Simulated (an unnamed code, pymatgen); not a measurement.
# Indexing a powder pattern

The list is the powder pattern of one crystalline phase, taken with neutrons of λ = 2.52 Å. Its formula is CaAl2Pb2. Its calculated density is 6.00 g/cm³.

Calculated pattern (pymatgen): kinematic powder neutron diffraction, constant wavelength, bound coherent scattering lengths of natural elements, Lorentz factor 1/(sin² θ cos θ), nuclear scattering alone, isotropic B of 0.89 Å² (Pb), 1.35 Å² (Ca) and 1.83 Å² (Al). In this Laue class inequivalent planes fall at the same angle; a line is named by one strong member, which may differ between radiations. Listed are lines of intensity 0.5 or more between 5° and 90°.

```
2θ (°)      I
36.872   20.6
38.359   18.2
41.754   96.2
54.260   74.8
59.049    2.0
66.427  100.0
71.682   85.7
78.469    5.7
79.394   33.1
81.609   32.7
82.152    7.7
```

**Task.** Index the lines, give the cell and say what the absences tell of the space group.

The lines index on hexagonal axes, where 1/d² = 4(h² + hk + k²)/(3a²) + l²/c². Least squares over the listed lines gives 4/(3a²) = 0.062996 and 1/c² = 0.016996 Å⁻².

| 2θ (°) | 1/d² obs | hkl | 1/d² calc |
| --- | --- | --- | --- |
| 36.872 | 0.06300 | 100 | 0.06300 |
| 38.359 | 0.06798 | 002 | 0.06798 |
| 41.754 | 0.07999 | 011 | 0.07999 |
| 54.260 | 0.13098 | 012 | 0.13098 |
| 59.049 | 0.15297 | 003 | 0.15296 |
| 66.427 | 0.18899 | 110 | 0.18899 |
| 71.682 | 0.21596 | 103 | 0.21596 |
| 78.469 | 0.25198 | 200 | 0.25199 |
| 79.394 | 0.25697 | 112 | 0.25697 |
| 81.609 | 0.26898 | 201 | 0.26898 |
| 82.152 | 0.27194 | 004 | 0.27194 |

Cell: a = 4.6006 Å, c = 7.6705 Å; volume 140.6 Å³.

In the true structure no condition holds for general hkl: the lattice is primitive. The space group sets no further condition on zones or rows. Absences alone leave P3, P-3, P312, P321, P3m1, P31m, P-31m, P-3m1, P6, P-6, P6/m, P622, P6mm, P-6m2, P-62m and P6/mmm; intensities must choose among them.

Z = ρV/(1.6605 M) = 6.00 × 140.6/(1.6605 × 508.44) = 1.00, so Z = 1.

The pattern was computed from this structure, CaAl2Pb2, P-3m1 (no. 164):

| site | atom | x | y | z |
| --- | --- | --- | --- | --- |
| 2d | Pb | 2/3 | 1/3 | 0.7564 |
| 1a | Ca | 0 | 0 | 0 |
| 2d | Al | 2/3 | 1/3 | 0.3790 |

A made-up structure: cell and coordinates come from a PBE relaxation of a made-up starting structure.

Wall times of the underlying runs (CaAl2Pb2), all on 4 threads of Arm Neoverse V2, shared host:

| program | run | level | atoms | k-mesh | cutoff | wall time |
| --- | --- | --- | --- | --- | --- | --- |
| pymatgen | neutron powder pattern | – | – | – | – | 1.2 s |
| unnamed code | cell relaxation | PBE | 5 | 7×7×4 | 420 eV | 10 s |

[Logs are printed without paths, hosts, clocks, repeated set-up lines and the standing remarks that a program may print on its own settings, such as how far it seeks lower states.]

[A formula made up here can match a known compound.]
